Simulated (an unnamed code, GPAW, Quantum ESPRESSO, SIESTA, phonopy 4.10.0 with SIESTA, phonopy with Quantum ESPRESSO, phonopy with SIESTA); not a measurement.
# Ba3Ta (Fm-3m): modes at Γ in several programs, part 2 of 2

Wanted: relaxed cell and Γ modes of Ba3Ta (Fm-3m), from more than one program.

Quantum ESPRESSO 7.5; DFT PBE, plane waves, GBRV ultrasoft pseudopotentials (first level; the others are named where they enter).

So far. Step 2 (A first look): No gap opens on this mesh, so smearing is kept; the start stands at -2.8 GPa. Step 5 (From forces to phonons, Quantum ESPRESSO PBE (own cell)): The lowest optical mode at Γ lies at 37 cm⁻¹.

The structure was built from a prototype and need not be the compound's stable phase.

## 8. Displaced cells, SIESTA PBE SZP

Strictly confined atomic orbitals (SZP) keep the basis small; forces then carry an error of the basis and a ripple from the real-space grid.

This step: DFT PBE, numerical atomic orbitals (SZP), PseudoDojo norm-conserving pseudopotentials converted to PSML (SIESTA 5.4.2).

Contents of forces.py:

```python
import os
import numpy as np
from ase.io import read, write
from ase.units import Rydberg
from ase.calculators.siesta import Siesta
from ase.calculators.siesta.parameters import Species
from glob import glob

def calculator(label):
    return Siesta(label='siesta', directory=label, command='mpirun -n 4 siesta < PREFIX.fdf > PREFIX.out', xc='PBE', basis_set='SZP',
                  energy_shift=0.01 * Rydberg, mesh_cutoff=800 * Rydberg, spin='non-polarized', pseudo_path=os.path.abspath('pseudo'), symlink_pseudos=True,
                  species=[Species(symbol=e, basis_set='SZP', pseudopotential=e + '.psml') for e in ['Ta', 'Ba']],
                  fdf_arguments={'kgrid.MonkhorstPack': ['8 0 0 0.0', '0 8 0 0.0', '0 0 8 0.0'], 'SCF.DM.Tolerance': 1e-6, 'MaxSCFIterations': 200, 'SCF.MustConverge': True,
                                 'ElectronicTemperature': '0.1 eV', 'SCF.Mixer.Weight': 0.2, 'SCF.Mixer.History': 8, 'Diag.ParallelOverK': True,
                                 'Grid.CellSampling': ['0.5 0.5 0.0', '0.5 0.0 0.5', '0.0 0.5 0.5']})

forces = []
for name in sorted(glob('POSCAR-*')):
    atoms = read(name, format='vasp')
    atoms.calc = calculator(name.replace('POSCAR', 'disp'))
    forces.append(atoms.get_forces())
    print(name, 'energy', round(atoms.get_potential_energy(), 6), 'eV  largest force', round(float(abs(forces[-1]).max()), 5), 'eV/A', flush=True)
np.save('forces.npy', np.array(forces))
```

Contents of POSCAR:

```
Ta Ba
 1.0000000000000000
    -4.2978271000000019    0.0000000000000000    4.2978271000000019
     0.0000000000000000    4.2978271000000019    4.2978271000000010
    -4.2978271000000019    4.2978271000000019    0.0000000000000000
 Ta  Ba 
   1   3
Direct
 -0.0000000000000000  0.0000000000000000 -0.0000000000000000
  0.5000000000000000  0.5000000000000000  0.5000000000000000
  0.7500000000000000  0.7500000000000000  0.7499999999999999
  0.2500000000000000  0.2500000000000000  0.2500000000000000
```

Contents of displace.py:

```python
import phonopy
from phonopy.interface.calculator import read_crystal_structure, write_supercells_with_displacements

cell, info = read_crystal_structure('POSCAR', interface_mode='vasp')
ph = phonopy.Phonopy(cell, supercell_matrix=[1, 1, 1], primitive_matrix='P')
ph.generate_displacements(distance=0.02)
write_supercells_with_displacements('vasp', ph.supercell, ph.supercells_with_displacements)
ph.save('phonopy_disp.yaml')
print(len(ph.supercells_with_displacements), 'displaced supercells of', len(ph.supercell), 'atoms')
```

The run is started by

```sh
python displace.py
python forces.py
```

Output:

```text
POSCAR-001 energy -4048.164627 eV  largest force 0.04656 eV/A
POSCAR-002 energy -4048.164251 eV  largest force 0.0727 eV/A
POSCAR-003 energy -4048.164078 eV  largest force 0.08856 eV/A
```

Worked out from the results:

| Property | Result |
| --- | --- |
| net force left over, by displaced cell | 2.20e-4, 1.40e-4, 4.00e-5 eV/Å |

The largest force components lie between 0.047 and 0.089 eV/Å.

## 9. From forces to phonons, SIESTA PBE SZP

Contents of phonons.py:

```python
import numpy as np
import phonopy

ph = phonopy.load('phonopy_disp.yaml', produce_fc=False, is_nac=False)
f = np.load('forces.npy')
ph.forces = f - f.mean(axis=1, keepdims=True)
ph.produce_force_constants()
ph.symmetrize_force_constants()
ph.run_qpoints([[0, 0, 0]])
print('THz', np.round(ph.qpoints.frequencies[0], 3))
ph.set_irreps([0, 0, 0], degeneracy_tolerance=0.05)
ph.show_irreps()
```

The run is started by

```sh
python phonons.py
```

Output:

```text
THz [-0.     0.     0.     2.344  2.344  2.344  3.801  3.801  3.801  3.992
  3.992  3.992]

-------------------------------
  Irreducible representations
-------------------------------
q-point: [0. 0. 0.]
Point group: m-3m
Point group at q-point: m-3m

Original rotation matrices:

     1         2         3         4         5         6
 --------  --------  --------  --------  --------  --------
  1  0  0  -1  0  0   1  1  1  -1 -1 -1   0  1  0   0 -1  0
  0  1  0   0 -1  0   0  0 -1   0  0  1   1  0  0  -1  0  0
  0  0  1   0  0 -1  -1  0  0   1  0  0  -1 -1 -1   1  1  1

     7         8         9        10        11        12
 --------  --------  --------  --------  --------  --------
  0  0 -1   0  0  1   0  0  1   0  0 -1  -1  0  0   1  0  0
  1  1  1  -1 -1 -1  -1 -1 -1   1  1  1   0 -1  0   0  1  0
  0 -1  0   0  1  0   1  0  0  -1  0  0   1  1  1  -1 -1 -1

    13        14        15        16        17        18
 --------  --------  --------  --------  --------  --------
 -1 -1 -1   1  1  1   0 -1  0   0  1  0   0  0  1   0  0 -1
  0  0  1   0  0 -1  -1  0  0   1  0  0   0  1  0   0 -1  0
  0  1  0   0 -1  0   0  0 -1   0  0  1  -1 -1 -1   1  1  1

    19        20        21        22        23        24
 --------  --------  --------  --------  --------  --------
 -1  0  0   1  0  0  -1 -1 -1   1  1  1   0 -1  0   0  1  0
  0  0 -1   0  0  1   1  0  0  -1  0  0   1  1  1  -1 -1 -1
  0 -1  0   0  1  0   0  0  1   0  0 -1  -1  0  0   1  0  0

    25        26        27        28        29        30
 --------  --------  --------  --------  --------  --------
  1  0  0  -1  0  0   1  1  1  -1 -1 -1   0  1  0   0 -1  0
 -1 -1 -1   1  1  1   0 -1  0   0  1  0   0  0  1   0  0 -1
  0  1  0   0 -1  0   0  0 -1   0  0  1   1  0  0  -1  0  0

    31        32        33        34        35        36
 --------  --------  --------  --------  --------  --------
  0  0 -1   0  0  1  -1 -1 -1   1  1  1   0 -1  0   0  1  0
[...]
37        38        39        40        41        42
 --------  --------  --------  --------  --------  --------
[...]
43        44        45        46        47        48
 --------  --------  --------  --------  --------  --------
[...]
Transformation matrix:

-0.500  0.000 -0.500
 0.000  0.500  0.500
 0.500  0.500  0.000

Rotation matrices after transformation matrix:

     E         i        C4        S4       C4^2       sgh
 --------  --------  --------  --------  --------  --------
[...]
C4        S4       C4^2       sgh       C2        sgd
 --------  --------  --------  --------  --------  --------
[...]
C4^2       sgh       C2        sgd       C3        S6
 --------  --------  --------  --------  --------  --------
[...]
C2        sgd       C3        S6        C4        S4
 --------  --------  --------  --------  --------  --------
[...]
C3        S6        C2        sgd       C3        S6
 --------  --------  --------  --------  --------  --------
[...]
C4        S4        C3        S6        C4        S4
 --------  --------  --------  --------  --------  --------
[...]
0  1  0   0 -1  0   0  0  1   0  0 -1   0  0  1   0  0 -1
  1  0  0  -1  0  0   1  0  0  -1  0  0   0 -1  0   0  1  0

    C3        S6        C2        sgd       C3        S6
 --------  --------  --------  --------  --------  --------
  0 -1  0   0  1  0  -1  0  0   1  0  0   0 -1  0   0  1  0
  0  0  1   0  0 -1   0  0  1   0  0 -1   0  0 -1   0  0  1
 -1  0  0   1  0  0   0  1  0   0 -1  0   1  0  0  -1  0  0

    C2        sgd       C3        S6        C4        S4
 --------  --------  --------  --------  --------  --------
 -1  0  0   1  0  0   0  1  0   0 -1  0   1  0  0  -1  0  0
  0  0 -1   0  0  1   0  0 -1   0  0  1   0  0 -1   0  0  1
  0 -1  0   0  1  0  -1  0  0   1  0  0   0  1  0   0 -1  0

Character table:

  1 (  -0.000): T1u
    ( 3,   0.0) ( 3, 180.0) ( 1,   0.0) ( 1, 180.0) ( 1, 180.0) ( 1,   0.0)
    ( 1,   0.0) ( 1, 180.0) ( 1, 180.0) ( 1,   0.0) ( 1, 180.0) ( 1,   0.0)
    ( 1, 180.0) ( 1,   0.0) ( 1, 180.0) ( 1,   0.0) ( 0,   0.0) ( 0,   0.0)
    ( 1, 180.0) ( 1,   0.0) ( 0,   0.0) ( 0,   0.0) ( 1,   0.0) ( 1, 180.0)
    ( 0,   0.0) ( 0,   0.0) ( 1, 180.0) ( 1,   0.0) ( 0,   0.0) ( 0,   0.0)
    ( 1,   0.0) ( 1, 180.0) ( 0,   0.0) ( 0,   0.0) ( 1,   0.0) ( 1, 180.0)
    ( 0,   0.0) ( 0,   0.0) ( 1, 180.0) ( 1,   0.0) ( 0,   0.0) ( 0,   0.0)
    ( 1, 180.0) ( 1,   0.0) ( 0,   0.0) ( 0,   0.0) ( 1,   0.0) ( 1, 180.0)

  4 (   2.344): T1u
    ( 3,   0.0) ( 3, 180.0) ( 1,   0.0) ( 1, 180.0) ( 1, 180.0) ( 1,   0.0)
    ( 1,   0.0) ( 1, 180.0) ( 1, 180.0) ( 1,   0.0) ( 1, 180.0) ( 1,   0.0)
    ( 1, 180.0) ( 1,   0.0) ( 1, 180.0) ( 1,   0.0) ( 0,   0.0) ( 0,   0.0)
    ( 1, 180.0) ( 1,   0.0) ( 0,   0.0) ( 0,   0.0) ( 1,   0.0) ( 1, 180.0)
    ( 0,   0.0) ( 0,   0.0) ( 1, 180.0) ( 1,   0.0) ( 0,   0.0) ( 0,   0.0)
    ( 1,   0.0) ( 1, 180.0) ( 0,   0.0) ( 0,   0.0) ( 1,   0.0) ( 1, 180.0)
    ( 0,   0.0) ( 0,   0.0) ( 1, 180.0) ( 1,   0.0) ( 0,   0.0) ( 0,   0.0)
    ( 1, 180.0) ( 1,   0.0) ( 0,   0.0) ( 0,   0.0) ( 1,   0.0) ( 1, 180.0)

  7 (   3.801): T2g
[...]
10 (   3.992): T1u
    ( 3,   0.0) ( 3, 180.0) ( 1,   0.0) ( 1, 180.0) ( 1, 180.0) ( 1,   0.0)
    ( 1,   0.0) ( 1, 180.0) ( 1, 180.0) ( 1,   0.0) ( 1, 180.0) ( 1,   0.0)
    ( 1, 180.0) ( 1,   0.0) ( 1, 180.0) ( 1,   0.0) ( 0,   0.0) ( 0,   0.0)
    ( 1, 180.0) ( 1,   0.0) ( 0,   0.0) ( 0,   0.0) ( 1,   0.0) ( 1, 180.0)
    ( 0,   0.0) ( 0,   0.0) ( 1, 180.0) ( 1,   0.0) ( 0,   0.0) ( 0,   0.0)
    ( 1,   0.0) ( 1, 180.0) ( 0,   0.0) ( 0,   0.0) ( 1,   0.0) ( 1, 180.0)
    ( 0,   0.0) ( 0,   0.0) ( 1, 180.0) ( 1,   0.0) ( 0,   0.0) ( 0,   0.0)
    ( 1, 180.0) ( 1,   0.0) ( 0,   0.0) ( 0,   0.0) ( 1,   0.0) ( 1, 180.0)
```

Worked out from the results:

```
highest optical zone-centre mode (no LO-TO term) : 133.2 cm⁻¹
lowest optical zone-centre mode                  : 78.2 cm⁻¹
```

No LO-TO term; unit eigenvectors of the mass-weighted matrix. The modes at Γ (shares of kinetic energy by element, %):

| mode | frequency (cm⁻¹) | symmetry | Ta % | Ba % |
| --- | --- | --- | --- | --- |
| 1 | 0.0 | T1u | 31 | 69 |
| 2 | 0.0 | T1u | 31 | 69 |
| 3 | 0.0 | T1u | 31 | 69 |
| 4 | 78.2 | T1u | 64 | 36 |
| 5 | 78.2 | T1u | 64 | 36 |
| 6 | 78.2 | T1u | 64 | 36 |
| 7 | 126.8 | T2g | 0 | 100 |
| 8 | 126.8 | T2g | 0 | 100 |
| 9 | 126.8 | T2g | 0 | 100 |
| 10 | 133.2 | T1u | 6 | 94 |
| 11 | 133.2 | T1u | 6 | 94 |
| 12 | 133.2 | T1u | 6 | 94 |

Displacements in mode 4 (78.2 cm⁻¹), the largest set to 1:
```
Ta1 -0.12  0.15  1.00
Ba2  0.09 -0.12 -0.78
Ba3  0.03 -0.04 -0.27
Ba4  0.03 -0.04 -0.27
```

Displacements in mode 8 (126.8 cm⁻¹), the largest set to 1:
```
Ta1  0.00  0.00  0.00
Ba2  0.00  0.00  0.00
Ba3  0.52  0.00  1.00
Ba4 -0.52  0.00 -1.00
```

The highest optical mode goes from 82 cm⁻¹ in the first level to 133 cm⁻¹ in the same cell.

## 10. Side by side: Quantum ESPRESSO PBE GBRV ultrasoft 40 (own cell) and SIESTA PBE SZP

Both runs label their modes, so like is set beside like.

The SIESTA run has an energy shift of 0.01 Ry.

Worked out from the results:

- root-mean-square difference: 55.74 cm⁻¹
- largest difference: 70.64 cm⁻¹

Optical modes, paired by symmetry label. Frequencies side by side, by row:

| q (reciprocal lattice) | mode | Quantum ESPRESSO PBE GBRV ultrasoft 40 (own cell) (cm⁻¹) | SIESTA PBE SZP (cm⁻¹) |
| --- | --- | --- | --- |
| 0 0 0 | 4 | 37.34 | 78.2 |
| 0 0 0 | 5 | 37.34 | 78.2 |
| 0 0 0 | 6 | 37.34 | 78.2 |
| 0 0 0 | 7 | 56.16 | 126.8 |
| 0 0 0 | 8 | 56.16 | 126.8 |
| 0 0 0 | 9 | 56.16 | 126.8 |
| 0 0 0 | 10 | 81.58 | 133.2 |
| 0 0 0 | 11 | 81.58 | 133.2 |
| 0 0 0 | 12 | 81.58 | 133.2 |

The largest difference on the solved modes is 70.6 cm⁻¹, 87 % of the first level's highest frequency, on a mode that goes from 56 to 127 cm⁻¹. With one functional a miss of this size is no scatter between programs: it points to the atomic-orbital basis or the pseudopotentials of the second run.

## 11. The ladder

Results are set side by side.

Optical modes at the zone centre, no LO-TO term. Levels:

| level | volume (Å³/atom) | highest (cm⁻¹) | median (cm⁻¹) | lowest optical (cm⁻¹) | imaginary modes |
| --- | --- | --- | --- | --- | --- |
| Quantum ESPRESSO PBE GBRV ultrasoft 40 (own cell) | 39.69 | 81.6 | 56.2 | 37.3 | 0 |
| SIESTA PBE SZP | 39.69 | 133.2 | 126.8 | 78.2 | 0 |

The highest mode spans 81.6 to 133.2 cm⁻¹ over the rows.

## 12. Outcome

- space group after relaxation: Fm-3m
- highest and lowest optical mode, Quantum ESPRESSO PBE GBRV ultrasoft 40 (own cell): 82 and 37 cm⁻¹
- highest and lowest optical mode, SIESTA PBE SZP: 133 and 78 cm⁻¹
- highest optical zone-centre mode (no LO-TO term) (first level): 81.6 cm⁻¹

**Reading.** With Quantum ESPRESSO PBE the optical modes of Ba3Ta at the zone centre run from 37 to 82 cm⁻¹, so it is stable at Γ. In the first level's cell, SIESTA PBE SZP misses Quantum ESPRESSO PBE GBRV ultrasoft 40 by 68 % of its highest frequency (root mean square). No phonons were obtained from SIESTA PBE DZP and GPAW PBE dzp. No row of the table has an imaginary mode at the zone centre; other wavevectors were not solved. These are harmonic frequencies at zero temperature: anharmonic shifts and linewidths and thermal expansion are left out. Spin-orbit coupling is left out, which can matter for the heavy elements here. In a metal the frequencies hang on the k mesh and the smearing, most of all near Kohn anomalies. The runs are without spin polarisation, although the cell has an odd electron count or an open d or f shell, so a magnetic state was not tested. The structure is a hypothetical one, built on a prototype. The electrons are smeared by 0.1 eV in the forces, which acts like an electron temperature; in a metal or semimetal, modes can move by several per cent with it and with the k mesh.

[Host names and launcher messages were left out of these logs when they were recorded.]

[Logs are printed without paths, hosts, clocks, repeated set-up lines and the standing remarks that a program may print on its own settings, such as how far it seeks lower states.]

[Hosts, paths, dates, database ids (printed as entryN), source tags and the programs' standing remarks are cut or masked in the printed files.]
